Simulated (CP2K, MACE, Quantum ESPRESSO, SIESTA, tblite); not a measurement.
# Binding in h-BN on Ru(0001) (46 atoms), from plane waves to learned potentials

How much energy holds the two parts of h-BN on Ru(0001) (46 atoms) together at one geometry, and how far do cheaper bases, tight binding and learned potentials lie from plane waves?

Results are calculated, not measured.

### Step 1. The structure

The cell holds 46 atoms (28 Ru, 9 B and 9 N), with edges of 7.54, 7.54 and 23.62 Å. Recipe: 1 layer(s) of h-BN at its own lattice constant on a slab of Ru(0001) strained in the plane by up to 4.9 % to a common cell of 49 Å^2; gaps of 2.2 Å as starting values, 15 Å of vacuum, lowest layers held; not relaxed, displaced by a Gaussian of 0.01 Å. Lattice constants are starting values near those of PBE. Regions: Ru(0001), 28 atoms; h-BN, 18 atoms.

### Step 2. The reference input

Quantum ESPRESSO 7.5: Kohn-Sham DFT, PBE+D3(BJ), SSSP efficiency 1.3.0 pseudopotentials, plane waves. Its input, pw.in, for the unchanged cell:

```
&control
  calculation = 'scf'
  pseudo_dir = './pseudo'
  outdir = './tmp'
  disk_io = 'none'
  tprnfor = .true.
/
&system
  ibrav = 0
  nat = 46
  ntyp = 3
  ecutwfc = 60
  ecutrho = 480
  nosym = .true.
  occupations = 'smearing'
  smearing = 'fd'
  degauss = 0.003675
  vdw_corr = 'dft-d3'
  dftd3_version = 4
  dftd3_threebody = .false.
/
&electrons
  conv_thr = 2.3e-07
  electron_maxstep = 100
  mixing_beta = 0.2
  mixing_mode = 'local-TF'
  diagonalization = 'david'
/
ATOMIC_SPECIES
Ru 101.070 Ru.upf
B 10.810 B.upf
N 14.007 N.upf
CELL_PARAMETERS angstrom
7.53600 0.00000 0.00000
-3.76800 6.52637 0.00000
0.00000 0.00000 23.62000
ATOMIC_POSITIONS crystal
Ru 0.47788 0.09430 0.31730
Ru 0.71352 0.14418 0.40715
Ru 0.47792 0.09407 0.49886
Ru 0.71507 0.14510 0.58846
[... 40 atom lines left out ...]
B 0.66546 0.66751 0.68281
N 0.88846 0.77858 0.68199
K_POINTS gamma
```

```console
$ OMP_NUM_THREADS=1 mpirun -np 4 pw.x -in pw.in > output.txt
```

It took 3.6 min on 4 MPI ranks of Arm Neoverse V2, shared host; peak memory 2 GiB.

It converged with an r.m.s. force component of 0.74 eV/Å.

### Step 3. The levels

Every level solves the same cells as single points, and levels with atom-centred bases add cells with ghost atoms. CPU time is summed over a level's finished runs, on a host shared with the other runs, so it is rough; the force column is the median over cells of the r.m.s. difference of force components from the reference.

| level | basis or training data | k-points | runs finished | CPU time | peak memory (GiB) | force difference (meV/Å) |
| --- | --- | --- | --- | --- | --- | --- |
| QE, PBE+D3(BJ) | plane waves, SSSP efficiency, 60/480 Ry | Γ | 7 of 7 | 82 min | 2.1 | reference |
| CP2K double zeta, PBE+D3(BJ) | DZVP-UZH, GTH-PBE potentials, 600 Ry | Γ | 9 of 9 | - | - | 32 |
| CP2K double zeta, LDA | DZVP-MOLOPT-SR, GTH-PADE potentials, 600 Ry | Γ | 9 of 9 | - | - | 283 |
| tblite GFN1-xTB | tight binding with its own dispersion term | Γ | 7 of 7 | - | - | 405 |
| MACE MP-0b3 medium | trained on PBE(+U) plane-wave data | - | 7 of 7 | - | - | 275 |
| MACE MPA-0 medium | trained on PBE(+U) plane-wave data | - | 7 of 7 | - | - | 207 |

The reference's own r.m.s. force component runs from 353 to 1400 meV/Å over these cells.

### Step 4. Interaction energy

Whole cell less its two parts, each frozen at its place in the whole and solved in the same cell at the same level, so that each level's energy zero cancels. The face is 49.18 Å²; the nearest atoms of the two parts stand 2.17 Å apart. Counterpoise: each part solved again with the other's basis functions left in place, without its atoms.

| level | interaction (eV) | per area (meV/Å²) | with counterpoise (meV/Å²) | pairwise dispersion term (meV/Å²) | the rest (meV/Å²) | net force on the upper part, outwards (eV/Å) |
| --- | --- | --- | --- | --- | --- | --- |
| QE, PBE+D3(BJ) | -1.753 | -35.6 | - | -52.5 | 16.9 | 4.00 |
| CP2K double zeta, PBE+D3(BJ) | -1.484 | -30.2 | -27.4 | -52.4 | 22.2 | 4.60 |
| CP2K double zeta, LDA | -3.766 | -76.6 | -38.7 | - | - | -0.48 |
| tblite GFN1-xTB | 3.641 | 74.0 | - | - | - | 11.72 |
| MACE MP-0b3 medium | -3.398 | -69.1 | - | - | - | 5.03 |
| MACE MPA-0 medium | 2.184 | 44.4 | - | - | - | 0.97 |

The rest is the uncorrected interaction less the dispersion term. Worked for the reference: -75099.5166 eV for the whole, less -71818.9272 and -3278.8369 eV for the parts, leaves -1.7525 eV; over 49.18 Å² that is -35.6 meV/Å², or -0.57 J/m².

### Step 5. Moving the upper part

The upper part is moved rigidly along the normal; energies are in meV/Å², less that of the unmoved cell at the same level, with no counterpoise.

| level | -0.3 Å | +0.4 Å | +1.2 Å | +3 Å |
| --- | --- | --- | --- | --- |
| QE, PBE+D3(BJ) | 79.21 | -6.83 | 3.57 | 26.61 |
| CP2K double zeta, PBE+D3(BJ) | 85.42 | -9.92 | -1.79 | 21.23 |
| CP2K double zeta, LDA | 46.96 | 22.26 | 49.50 | 73.31 |
| tblite GFN1-xTB | 125.71 | -62.50 | -103.37 | -120.08 |
| MACE MP-0b3 medium | 62.12 | -13.56 | 44.86 | 67.23 |
| MACE MPA-0 medium | 40.82 | 4.19 | -70.09 | -40.95 |

### Step 6. Outcome

With plane waves (PBE+D3(BJ)) the parts bind by 35.6 meV/Å² at this geometry: the dispersion term gives -52.5 and the rest 16.9 meV/Å². The reference's net force on the upper part is 4.0 eV/Å away from the lower one, so its minimum lies at another spacing. CP2K double zeta, PBE+D3(BJ) gives -30.2 meV/Å²; counterpoise takes 2.8 off the binding and leaves -27.4, farther from the reference.

CP2K double zeta, PBE+D3(BJ) shares the reference's dispersion term within 1 meV/Å², so agreement with it tests only the rest. The net force on the upper part has the other sign in CP2K double zeta, LDA. Other functionals: CP2K double zeta, LDA -76.6 (-38.7 with counterpoise) meV/Å². The counterpoise correction of CP2K double zeta, LDA is several times that at PBE+D3(BJ); the basis was made for PBE potentials, and so wide a pair of values leaves this functional's binding open. The learned potentials give -69.1 (MACE MP-0b3 medium) and 44.4 (MACE MPA-0 medium) meV/Å². They carry no dispersion term, so the fair yardstick is the reference without it, 16.9 meV/Å². MACE MP-0b3 medium and MACE MPA-0 medium lie over 10 meV/Å² from it. tblite GFN1-xTB gives 74.0 meV/Å², the wrong sign. Among the positions run, the reference is lowest at +0.4 Å; CP2K double zeta, LDA at the unmoved cell, tblite GFN1-xTB at +3 Å and MACE MPA-0 medium at +1.2 Å.

Caveats: The parts are frozen, so their deformation isn't counted. Without counterpoise, atom-centred bases tend to overbind, since each part borrows the other's functions; counterpoise can overcorrect a small basis. The parts also feel their periodic images across the vacuum, and no dipole correction is made. No level relaxed the geometry, so these aren't equilibrium binding energies. The reference has no spin polarisation, so moments on Ru can't form in it, and no Hubbard term. The reference samples only Γ, in a cell whose shortest periodic width is 7 Å. The reference isn't exact: its cutoffs and mesh weren't converged further here. The learned potentials mimic data converged in k, so the sampling error of the reference's coarse mesh counts against them here, while programs on the same mesh share it. CP2K warns in some runs that its smearing reaches the highest orbitals computed, so too few empty orbitals were added. Spin–orbit coupling is left out. Where levels are smeared, the DFT runs use Fermi–Dirac occupations at 580 K (0.05 eV), and energies are free energies.

[Logs are printed without paths, hosts, clocks, repeated set-up lines and the standing remarks that a program may print on its own settings, such as how far it seeks lower states.]

[Hosts, paths, dates, database ids (printed as entryN), source tags and the programs' standing remarks are cut or masked in the printed files.]
